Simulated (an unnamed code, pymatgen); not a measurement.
# An unknown phase: cell and symmetry from its lines

A single-phase powder gives the lines below with neutrons of λ = 1.909 Å. Its formula is Cs2Os.

Calculated pattern (pymatgen): kinematic powder neutron diffraction, constant wavelength, bound coherent scattering lengths of natural elements, Lorentz factor 1/(sin² θ cos θ), nuclear scattering alone, isotropic B of 0.45 Å² (Os) and 0.46 Å² (Cs). Listed are lines of intensity 2 or more between 5° and 75°.

| 2θ (°) | d (Å) | I |
| --- | --- | --- |
| 21.473 | 5.1238 | 4.4 |
| 25.585 | 4.3108 | 18.8 |
| 27.697 | 3.9878 | 14.7 |
| 35.313 | 3.1470 | 88.3 |
| 37.648 | 2.9582 | 100.0 |
| 46.074 | 2.4391 | 6.2 |
| 47.375 | 2.3759 | 32.5 |
| 47.718 | 2.3598 | 5.9 |
| 52.570 | 2.1554 | 42.9 |
| 57.203 | 1.9939 | 15.8 |
| 60.954 | 1.8819 | 7.7 |
| 62.318 | 1.8447 | 3.7 |
| 66.449 | 1.7420 | 58.5 |
| 67.955 | 1.7079 | 36.1 |
| 70.522 | 1.6534 | 68.4 |
| 74.885 | 1.5700 | 15.5 |

Q: What are the crystal system, the lattice parameters and the possible space groups?

The lines index on hexagonal axes, where 1/d² = 4(h² + hk + k²)/(3a²) + l²/c². Least squares over the listed lines gives 4/(3a²) = 0.038091 and 1/c² = 0.015721 Å⁻².

```
2θ (°)  1/d² obs  hkl  1/d² calc
21.473   0.03809  100    0.03809
25.585   0.05381  101    0.05381
27.697   0.06288  002    0.06288
35.313   0.10098  102    0.10097
37.648   0.11427  110    0.11427
46.074   0.16808  201    0.16808
47.375   0.17716  112    0.17716
47.718   0.17958  103    0.17958
52.570   0.21525  202    0.21525
57.203   0.25154  004    0.25154
60.954   0.28235  211    0.28236
62.318   0.29385  203    0.29385
66.449   0.32952  212    0.32952
67.955   0.34282  300    0.34282
70.522   0.36581  114    0.36581
74.885   0.40570  302    0.40570
```

Cell: a = 5.9164 Å, c = 7.9755 Å; volume 241.8 Å³.

In the true structure no condition holds for general hkl: the lattice is primitive. Further conditions: hhl: l=2n (conditions on zones mark glide planes, those on rows screw axes). Absences alone leave P31c, P-31c, P6_3mc, P-62c and P6_3/mmc; intensities must choose among them.

In the model, 2 formula units of Cs2Os fill the cell, 40.3 Å³ a site, density 6.26 g/cm³.

The structure behind the pattern is Cs2Os in P6_3/mmc (no. 194):

| site | atom | x | y | z |
| --- | --- | --- | --- | --- |
| 2c | Os | 1/3 | 2/3 | 1/4 |
| 2a | Cs | 0 | 0 | 1/2 |
| 2d | Cs | 1/3 | 2/3 | 3/4 |

The structure is made up (other elements in a known structure type) and was relaxed with DFT (PBE) in that symmetry; it need not be stable.

Run times and hardware (Cs2Os), all on 4 threads of Arm Neoverse V1, shared host:

| program | run | level | atoms | k-mesh | cutoff | wall time |
| --- | --- | --- | --- | --- | --- | --- |
| pymatgen | neutron powder pattern | – | – | – | – | 1.2 s |
| unnamed code | cell relaxation | PBE | 6 | 5×5×4 | 420 eV | 12 s |

[Logs are printed without paths, hosts, clocks, repeated set-up lines and the standing remarks that a program may print on its own settings, such as how far it seeks lower states.]

[A formula made up here can match a known compound.]
